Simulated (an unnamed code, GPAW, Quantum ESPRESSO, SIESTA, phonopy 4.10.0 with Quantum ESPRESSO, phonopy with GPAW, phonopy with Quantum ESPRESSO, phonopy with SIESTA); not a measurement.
# BeSi3 (Pm-3m): zone-centre modes from displaced atoms

Wanted: relaxed cell and Γ modes of BeSi3 (Pm-3m), from more than one program.

Calculated with Quantum ESPRESSO 7.5; DFT LDA, scalar-relativistic, plane waves, PseudoDojo norm-conserving pseudopotentials (first level).

The structure was built from a prototype and need not be the compound's stable phase.

## 1. The starting structure

Symmetry: Pm-3m, No. 221, cubic system. Conventional cell: a = 3.706 Å, b = 3.706 Å, c = 3.706 Å, α = 90.00°, β = 90.00°, γ = 90.00°. Be has 12 Si at 2.62 Å nearest. Si has 4 Be at 2.62 Å and 8 Si at 2.62 Å nearest. Farther neighbours are not listed.

As a file:

```cif
data_structure
_symmetry_space_group_name_H-M 'Pm-3m'
_symmetry_Int_Tables_number 221
_cell_length_a 3.7055
_cell_length_b 3.7055
_cell_length_c 3.7055
_cell_angle_alpha 90.000
_cell_angle_beta 90.000
_cell_angle_gamma 90.000
_cell_volume 50.88
loop_
_atom_site_label
_atom_site_type_symbol
_atom_site_symmetry_multiplicity
_atom_site_Wyckoff_symbol
_atom_site_fract_x
_atom_site_fract_y
_atom_site_fract_z
_atom_site_occupancy
Be1 Be 1 a 0.00000 0.00000 0.00000 1
Si1 Si 3 c 0.00000 0.50000 0.50000 1
```

## 2. A first look

A cheap run with smearing and empty bands tells whether the crystal has a gap, which sets the smearing width and the k meshes later on.

This step: DFT LDA, scalar-relativistic, plane waves, PAW; PAW set soft_1 (unnamed code).

Contents of input.yaml:

```yaml
crystal:
  lattice:
    - [3.70551891, 0.0, 0.0]
    - [0.0, 3.70551891, 0.0]
    - [0.0, 0.0, 3.70551891]
  atoms:
    - { symbol: Be, position: [0.0, 0.0, 0.0] }
    - { symbol: Si, position: [0.0, 0.5, 0.5] }
    - { symbol: Si, position: [0.5, 0.0, 0.5] }
    - { symbol: Si, position: [0.5, 0.5, 0.0] }
kpoints:
  mp_grid: { grid: [6, 6, 6] }
hamiltonian:
  xc: lda
  pseudopotentials: { kind: paw, paw: { folder: soft_1 }, xc_functional: pbe }
scf:
  occupations: { method: gaussian, width: 0.1 }
output:
  forces: true
  stress: true
  eigenvalues: true
```

Command:

```console
$ dft run input.yaml --threads 4 --pin off --max-ram 9216MiB --backend cpu --events-out ev --progress --plain --runs-dir out
```

Numbers of over 12 decimals in the logs are rounded to 6 here.

Log:

```text
Engine: dft, aarch64-unknown-linux-gnu
Pseudopotentials: kind: paw
Pseudopotential: Be, paw, valence charge 2, recommended cutoff 420 eV (normal), soft_1/Be.paw
Pseudopotential: Si, paw, valence charge 4, recommended cutoff 420 eV (normal), soft_1/Si.paw
Functional definition: SPW92
  exchange = slater_x
  correlation = pw_c
Crystal: 4 atoms, lattice volume = 50.880 Å³
Basis set: ecut = 420 eV, 1021 PW (Γ)
Bands: 11, of which v1, the nominal top of the filled ones, is band 7 counted from 1 (6 counted from 0)
Symmetry: 48 space group operations
Space group: Pm-3m (ITA 221), of the structure as read, at distance tolerance 3.7e-5 Å
k-points: 20 of 216
Non-local potential: Be, projectors of the file, l = 0: 2, l = 1: 2, l = 2: 1
Non-local potential: Si, projectors of the file, l = 0: 2, l = 1: 2, l = 2: 1
PAW form: soft (Blöchl's): semilocal exchange-correlation on the pseudo side does not see the compensation charge
[...]
E_smearing   = -0.003567  (= −TS)
  E_closure    = -0.000000  (closes the sum)
  Σ components = -1912.408864   (vs F -1912.408864, Δ=0.00e0)
--- Forces (eV/Å), atoms counted from 1 ---
  atom   1  Be    -0.00000000     0.00000000    -0.00000000
  atom   2  Si     0.00000000     0.00000000    -0.00000000
  atom   3  Si     0.00000000     0.00000000     0.00000000
  atom   4  Si    -0.00000000    -0.00000000     0.00000000
  max |Σ_I F_I| component: 1.04e-31 eV/Å
--- Stress (GPa, compression-positive) ---
       -3.172482      -0.000000       0.000000
       -0.000000      -3.172482       0.000000
        0.000000       0.000000      -3.172482
  P = ⅓ Tr σ = -3.1725 GPa (-31.725 kbar)
--- Band table (eV; the first three rows and the last of 20) ---
  k-point 0: bands = [... 3 lower, 5.3815, 6.5823, 6.5823, 8.7693, 14.5195, 14.5195, 14.5195, 14.9621]
  k-point 1: bands = [... 3 lower, 5.6543, 6.8555, 8.0610, 10.2998, 12.2936, 12.2936, 13.1529, 13.9654]
  k-point 2: bands = [... 3 lower, 6.4629, 7.6492, 8.8254, 9.8681, 9.8681, 11.0673, 12.2683, 14.1046]
  k-point 19: bands = [... 3 lower, 2.9277, 3.9304, 3.9304, 3.9304, 7.2543, 20.1517, 20.1517, 20.4232]
[key lines of the parts left out:]
SCF converged after 6 iterations
Free energy (F): -1912.408864 eV
Fermi energy:    10.349630 eV
```

The job ended after 0.39 s (4 threads of Arm Neoverse V1, shared host; peak memory 0.26 GiB).

Numbers from this step:

```
pressure          : -3.172 GPa
volume per atom   : 12.72 Å³
gap on the k-mesh : 0 eV
```

No gap opens on this mesh, so smearing is kept; the start stands at -3.2 GPa.

## 3. The level's own cell, Quantum ESPRESSO LDA

A level has its own equilibrium cell, which is sought here; levels that aren't relaxed below take the first one's cell. Plane waves with PseudoDojo NC potentials: the basis doesn't move with the atoms and converges with the cutoff.

This step: DFT LDA, scalar-relativistic, plane waves, PseudoDojo norm-conserving pseudopotentials (Quantum ESPRESSO 7.5).

Contents of relax.py:

```python
import os
import numpy as np
from ase.io import read, write
from ase.calculators.espresso import Espresso, EspressoProfile
from ase.constraints import FixSymmetry
from ase.optimize import BFGS
from ase.filters import FrechetCellFilter

def calculator(label):
    return Espresso(profile=EspressoProfile(command='mpirun -n 4 pw.x -nk 4', pseudo_dir=os.path.abspath('pseudo')), directory=label,
                    pseudopotentials={'Be': 'Be.upf', 'Si': 'Si.upf'}, kpts=(12, 12, 12),
                    input_data=dict(ecutwfc=92.0, ecutrho=368.0, occupations='smearing', smearing='fd', degauss=0.00735, conv_thr=1e-10,
                                    mixing_beta=0.7, electron_maxstep=200, tprnfor=True, tstress=True))

atoms = read('POSCAR')
atoms.set_constraint(FixSymmetry(atoms, symprec=1e-3))
atoms.calc = calculator('relax')
opt = BFGS(FrechetCellFilter(atoms), trajectory='relax.traj')
if not opt.run(fmax=0.002, steps=80):
    raise RuntimeError('relaxation not converged')
print('cell', atoms.cell.cellpar().round(4), 'volume per atom', round(atoms.get_volume() / len(atoms), 4))
```

Contents of POSCAR:

```
Be Si
 1.0000000000000000
     3.7055189099999999    0.0000000000000000    0.0000000000000000
     0.0000000000000000    3.7055189099999999    0.0000000000000000
     0.0000000000000000    0.0000000000000000    3.7055189099999999
 Be  Si 
   1   3
Direct
  0.0000000000000000  0.0000000000000000  0.0000000000000000
  0.0000000000000000  0.5000000000000000  0.5000000000000000
  0.5000000000000000  0.0000000000000000  0.5000000000000000
  0.5000000000000000  0.5000000000000000  0.0000000000000000
```

Command:

```console
$ python relax.py
```

Log:

```text
[clock times left out]
Step          Energy          fmax
BFGS:    0     -722.554697        0.265965
BFGS:    1     -722.557610        0.245364
BFGS:    2     -722.573787        0.009827
BFGS:    3     -722.573813        0.000338
cell [ 3.662  3.662  3.662 90.    90.    90.   ] volume per atom 12.2766
```

Relaxation path:

| step | energy less that of the first step (eV) | volume (Å³) |
| --- | --- | --- |
| 1 | 0.0000 | 50.88 |
| 2 | -0.0029 | 50.74 |
| 3 | -0.0191 | 49.04 |
| 4 | -0.0191 | 49.11 |

```
conventional cell, symmetrised  before  after  change
                         a (Å)   3.706  3.662  -1.2 %
                         b (Å)   3.706  3.662  -1.2 %
                         c (Å)   3.706  3.662  -1.2 %
              volume (Å³/atom)   12.72  12.28  -3.5 %
```

The relaxed structure:

```xyz
4
Lattice="3.6620 0.0000 0.0000 0.0000 3.6620 0.0000 0.0000 0.0000 3.6620" Properties=species:S:1:pos:R:3 pbc="T T T"
Be    0.0000    0.0000    0.0000
Si    0.0000    1.8310    1.8310
Si    1.8310    0.0000    1.8310
Si    1.8310    1.8310    0.0000
```

Worked out from the results:

| Quantity | Value |
| --- | --- |
| volume per atom | 12.28 Å³ |

The cutoff is raised for this step, since the stress converges more slowly than the forces and a low one would shrink the cell.

## 4. Displaced cells, Quantum ESPRESSO LDA (own cell)

At the zone centre all cells move alike, so single atoms of the unit cell are moved, by 0.02 Å along the few directions that symmetry leaves unlike.

Contents of forces.py:

```python
import os
import numpy as np
from ase.io import read, write
from ase.calculators.espresso import Espresso, EspressoProfile
from glob import glob

def calculator(label):
    return Espresso(profile=EspressoProfile(command='mpirun -n 4 pw.x -nk 4', pseudo_dir=os.path.abspath('pseudo')), directory=label,
                    pseudopotentials={'Be': 'Be.upf', 'Si': 'Si.upf'}, kpts=(12, 12, 12),
                    input_data=dict(ecutwfc=76.0, ecutrho=304.0, occupations='smearing', smearing='fd', degauss=0.00735, conv_thr=1e-10,
                                    mixing_beta=0.7, electron_maxstep=200, tprnfor=True, tstress=False))

forces = []
for name in sorted(glob('POSCAR-*')):
    atoms = read(name, format='vasp')
    atoms.calc = calculator(name.replace('POSCAR', 'disp'))
    forces.append(atoms.get_forces())
    print(name, 'energy', round(atoms.get_potential_energy(), 6), 'eV  largest force', round(float(abs(forces[-1]).max()), 5), 'eV/A', flush=True)
np.save('forces.npy', np.array(forces))
```

Contents of POSCAR:

```
Be Si
 1.0000000000000000
     3.6619504000000016    0.0000000000000000    0.0000000000000000
     0.0000000000000000    3.6619504000000016    0.0000000000000000
     0.0000000000000000    0.0000000000000000    3.6619504000000016
 Be  Si 
   1   3
Direct
  0.0000000000000000  0.0000000000000000  0.0000000000000000
  0.0000000000000000  0.5000000000000000  0.5000000000000000
  0.5000000000000000  0.0000000000000000  0.5000000000000000
  0.5000000000000000  0.5000000000000000  0.0000000000000000
```

Contents of displace.py:

```python
import phonopy
from phonopy.interface.calculator import read_crystal_structure, write_supercells_with_displacements

cell, info = read_crystal_structure('POSCAR', interface_mode='vasp')
ph = phonopy.Phonopy(cell, supercell_matrix=[1, 1, 1], primitive_matrix='P')
ph.generate_displacements(distance=0.02)
write_supercells_with_displacements('vasp', ph.supercell, ph.supercells_with_displacements)
ph.save('phonopy_disp.yaml')
print(len(ph.supercells_with_displacements), 'displaced supercells of', len(ph.supercell), 'atoms')
```

Command:

```console
$ python displace.py
$ python forces.py
```

Log:

```text
POSCAR-001 energy -722.567555 eV  largest force 0.04634 eV/A
POSCAR-002 energy -722.566957 eV  largest force 0.0667 eV/A
```

The largest force components lie between 0.046 and 0.067 eV/Å.

## 5. From forces to phonons, Quantum ESPRESSO LDA (own cell)

Forces over shifts give the constants, symmetry fills in the rest, and the drift of the forces is removed so that the acoustic modes vanish at Γ.

Contents of phonons.py:

```python
import numpy as np
import phonopy

ph = phonopy.load('phonopy_disp.yaml', produce_fc=False, is_nac=False)
f = np.load('forces.npy')
ph.forces = f - f.mean(axis=1, keepdims=True)
ph.produce_force_constants()
ph.symmetrize_force_constants()
ph.run_qpoints([[0, 0, 0]])
print('THz', np.round(ph.qpoints.frequencies[0], 3))
ph.set_irreps([0, 0, 0], degeneracy_tolerance=0.05)
ph.show_irreps()
```

Command:

```console
$ python phonons.py
```

Log:

```text
THz [-3.25  -3.25  -3.25  -1.66  -1.66  -1.66  -0.     0.     0.    10.422
 10.422 10.422]

-------------------------------
  Irreducible representations
-------------------------------
q-point: [0. 0. 0.]
Point group: m-3m
Point group at q-point: m-3m

Original rotation matrices:

     1         2         3         4         5         6
 --------  --------  --------  --------  --------  --------
  1  0  0  -1  0  0   0 -1  0   0  1  0  -1  0  0   1  0  0
  0  1  0   0 -1  0   1  0  0  -1  0  0   0 -1  0   0  1  0
  0  0  1   0  0 -1   0  0  1   0  0 -1   0  0  1   0  0 -1

     7         8         9        10        11        12
 --------  --------  --------  --------  --------  --------
  0  1  0   0 -1  0   1  0  0  -1  0  0   0 -1  0   0  1  0
 -1  0  0   1  0  0   0 -1  0   0  1  0  -1  0  0   1  0  0
  0  0  1   0  0 -1   0  0 -1   0  0  1   0  0 -1   0  0  1

    13        14        15        16        17        18
 --------  --------  --------  --------  --------  --------
 -1  0  0   1  0  0   0  1  0   0 -1  0   0  0  1   0  0 -1
  0  1  0   0 -1  0   1  0  0  -1  0  0   1  0  0  -1  0  0
  0  0 -1   0  0  1   0  0 -1   0  0  1   0  1  0   0 -1  0

    19        20        21        22        23        24
 --------  --------  --------  --------  --------  --------
  0  0  1   0  0 -1   0  0  1   0  0 -1   0  0  1   0  0 -1
  0 -1  0   0  1  0  -1  0  0   1  0  0   0  1  0   0 -1  0
  1  0  0  -1  0  0   0 -1  0   0  1  0  -1  0  0   1  0  0

    25        26        27        28        29        30
 --------  --------  --------  --------  --------  --------
  0  0 -1   0  0  1   0  0 -1   0  0  1   0  0 -1   0  0  1
  1  0  0  -1  0  0   0 -1  0   0  1  0  -1  0  0   1  0  0
  0 -1  0   0  1  0  -1  0  0   1  0  0   0  1  0   0 -1  0

    31        32        33        34        35        36
 --------  --------  --------  --------  --------  --------
  0  0 -1   0  0  1   0  1  0   0 -1  0   1  0  0  -1  0  0
[...]
37        38        39        40        41        42
 --------  --------  --------  --------  --------  --------
[...]
43        44        45        46        47        48
 --------  --------  --------  --------  --------  --------
[...]
Transformation matrix:

 1.000  0.000  0.000
 0.000  1.000  0.000
 0.000  0.000  1.000

Rotation matrices after transformation matrix:

     E         i        C4        S4       C4^2       sgh
 --------  --------  --------  --------  --------  --------
[...]
C4        S4       C4^2       sgh       C2        sgd
 --------  --------  --------  --------  --------  --------
[...]
C4^2       sgh       C2        sgd       C3        S6
 --------  --------  --------  --------  --------  --------
[...]
C2        sgd       C3        S6        C4        S4
 --------  --------  --------  --------  --------  --------
[...]
C3        S6        C2        sgd       C3        S6
 --------  --------  --------  --------  --------  --------
[...]
C4        S4        C3        S6        C4        S4
 --------  --------  --------  --------  --------  --------
[...]
0  1  0   0 -1  0   0  0  1   0  0 -1   0  0  1   0  0 -1
  1  0  0  -1  0  0   1  0  0  -1  0  0   0 -1  0   0  1  0

    C3        S6        C2        sgd       C3        S6
 --------  --------  --------  --------  --------  --------
  0 -1  0   0  1  0  -1  0  0   1  0  0   0 -1  0   0  1  0
  0  0  1   0  0 -1   0  0  1   0  0 -1   0  0 -1   0  0  1
 -1  0  0   1  0  0   0  1  0   0 -1  0   1  0  0  -1  0  0

    C2        sgd       C3        S6        C4        S4
 --------  --------  --------  --------  --------  --------
 -1  0  0   1  0  0   0  1  0   0 -1  0   1  0  0  -1  0  0
  0  0 -1   0  0  1   0  0 -1   0  0  1   0  0 -1   0  0  1
  0 -1  0   0  1  0  -1  0  0   1  0  0   0  1  0   0 -1  0

Character table:

  1 (  -3.250): T1u
    ( 3,   0.0) ( 3, 180.0) ( 1,   0.0) ( 1, 180.0) ( 1, 180.0) ( 1,   0.0)
    ( 1,   0.0) ( 1, 180.0) ( 1, 180.0) ( 1,   0.0) ( 1, 180.0) ( 1,   0.0)
    ( 1, 180.0) ( 1,   0.0) ( 1, 180.0) ( 1,   0.0) ( 0,   0.0) ( 0,   0.0)
    ( 1, 180.0) ( 1,   0.0) ( 0,   0.0) ( 0,   0.0) ( 1,   0.0) ( 1, 180.0)
    ( 0,   0.0) ( 0,   0.0) ( 1, 180.0) ( 1,   0.0) ( 0,   0.0) ( 0,   0.0)
    ( 1,   0.0) ( 1, 180.0) ( 0,   0.0) ( 0,   0.0) ( 1,   0.0) ( 1, 180.0)
    ( 0,   0.0) ( 0,   0.0) ( 1, 180.0) ( 1,   0.0) ( 0,   0.0) ( 0,   0.0)
    ( 1, 180.0) ( 1,   0.0) ( 0,   0.0) ( 0,   0.0) ( 1,   0.0) ( 1, 180.0)

  4 (  -1.660): T2u
    ( 3,   0.0) ( 3, 180.0) ( 1, 180.0) ( 1,   0.0) ( 1, 180.0) ( 1,   0.0)
    ( 1, 180.0) ( 1,   0.0) ( 1, 180.0) ( 1,   0.0) ( 1,   0.0) ( 1, 180.0)
    ( 1, 180.0) ( 1,   0.0) ( 1,   0.0) ( 1, 180.0) ( 0,   0.0) ( 0,   0.0)
    ( 1,   0.0) ( 1, 180.0) ( 0,   0.0) ( 0,   0.0) ( 1, 180.0) ( 1,   0.0)
    ( 0,   0.0) ( 0,   0.0) ( 1,   0.0) ( 1, 180.0) ( 0,   0.0) ( 0,   0.0)
    ( 1, 180.0) ( 1,   0.0) ( 0,   0.0) ( 0,   0.0) ( 1, 180.0) ( 1,   0.0)
    ( 0,   0.0) ( 0,   0.0) ( 1,   0.0) ( 1, 180.0) ( 0,   0.0) ( 0,   0.0)
    ( 1,   0.0) ( 1, 180.0) ( 0,   0.0) ( 0,   0.0) ( 1, 180.0) ( 1,   0.0)

  7 (  -0.000): T1u
[...]
10 (  10.422): T1u
    ( 3,   0.0) ( 3, 180.0) ( 1,   0.0) ( 1, 180.0) ( 1, 180.0) ( 1,   0.0)
    ( 1,   0.0) ( 1, 180.0) ( 1, 180.0) ( 1,   0.0) ( 1, 180.0) ( 1,   0.0)
    ( 1, 180.0) ( 1,   0.0) ( 1, 180.0) ( 1,   0.0) ( 0,   0.0) ( 0,   0.0)
    ( 1, 180.0) ( 1,   0.0) ( 0,   0.0) ( 0,   0.0) ( 1,   0.0) ( 1, 180.0)
    ( 0,   0.0) ( 0,   0.0) ( 1, 180.0) ( 1,   0.0) ( 0,   0.0) ( 0,   0.0)
    ( 1,   0.0) ( 1, 180.0) ( 0,   0.0) ( 0,   0.0) ( 1,   0.0) ( 1, 180.0)
    ( 0,   0.0) ( 0,   0.0) ( 1, 180.0) ( 1,   0.0) ( 0,   0.0) ( 0,   0.0)
    ( 1, 180.0) ( 1,   0.0) ( 0,   0.0) ( 0,   0.0) ( 1,   0.0) ( 1, 180.0)
```

Numbers from this step:

```
highest optical zone-centre mode (no LO-TO term) : 347.6 cm⁻¹
lowest optical zone-centre mode                  : -108.4 cm⁻¹
```

No LO-TO term; unit eigenvectors of the mass-weighted matrix. Modes at Γ, with each element's share of the kinetic energy (negative means imaginary):

```csv
mode,frequency (cm⁻¹),symmetry,Be %,Si %
1,-108.4,T1u,71,29
2,-108.4,T1u,71,29
3,-108.4,T1u,71,29
4,-55.4,T2u,0,100
5,-55.4,T2u,0,100
6,-55.4,T2u,0,100
7,0.0,T1u,10,90
8,0.0,T1u,10,90
9,0.0,T1u,10,90
10,347.6,T1u,20,80
11,347.6,T1u,20,80
12,347.6,T1u,20,80
```

Displacements in mode 1 (-108.4 cm⁻¹), the largest set to 1:
```
Be1  0.02  0.11  1.00
Si2 -0.01  0.00  0.02
Si3  0.00 -0.04  0.02
Si4  0.00  0.00 -0.36
```

Displacements in mode 10 (347.6 cm⁻¹), the largest set to 1:
```
Be1  1.00  0.00  0.00
Si2  0.81  0.00  0.00
Si3 -0.57  0.00  0.00
Si4 -0.57  0.00  0.00
```

The lowest optical mode at Γ is imaginary, 108i cm⁻¹.

## 6. Forces on displaced atoms, GPAW LDA

Plane waves don't move with the atoms and converge with the cutoff; the PAW setups add fixed atomic parts.

This step: DFT LDA, scalar-relativistic, plane waves, GPAW PAW setups (GPAW 26.7.0).

Contents of forces.py:

```python
import os
import numpy as np
from ase.io import read, write
from gpaw import GPAW, PW, FermiDirac
from glob import glob
from ase.parallel import parprint, world

def calculator(label):
    return GPAW(mode=PW(650), xc='LDA', kpts={'size': (12, 12, 12), 'gamma': True}, occupations=FermiDirac(0.1),
                convergence={'forces': 1e-4, 'density': 1e-7}, maxiter=200, txt=label + '.txt')

forces = []
for name in sorted(glob('POSCAR-*')):
    atoms = read(name, format='vasp')
    atoms.calc = calculator(name.replace('POSCAR', 'disp'))
    forces.append(atoms.get_forces())
    parprint(name, 'energy', round(atoms.get_potential_energy(), 6), 'eV  largest force', round(float(abs(forces[-1]).max()), 5), 'eV/A', flush=True)
if world.rank == 0:
    np.save('forces.npy', np.array(forces))
```

POSCAR is that of step 4.

displace.py is that of step 4.

Command:

```console
$ python displace.py
$ mpirun -n 4 gpaw python forces.py
```

Log:

```text
POSCAR-001 energy -20.247452 eV  largest force 0.04692 eV/A
POSCAR-002 energy -20.246838 eV  largest force 0.06939 eV/A
```

Numbers from this step:

- net force left over, by displaced cell: 0, 0 eV/Å

The largest force components lie between 0.047 and 0.069 eV/Å.

[end of part 1 of 2]

[Host names and launcher messages were left out of these logs when they were recorded.]

[Logs are printed without paths, hosts, clocks, repeated set-up lines and the standing remarks that a program may print on its own settings, such as how far it seeks lower states.]

[Hosts, paths, dates, database ids (printed as entryN), source tags and the programs' standing remarks are cut or masked in the printed files.]
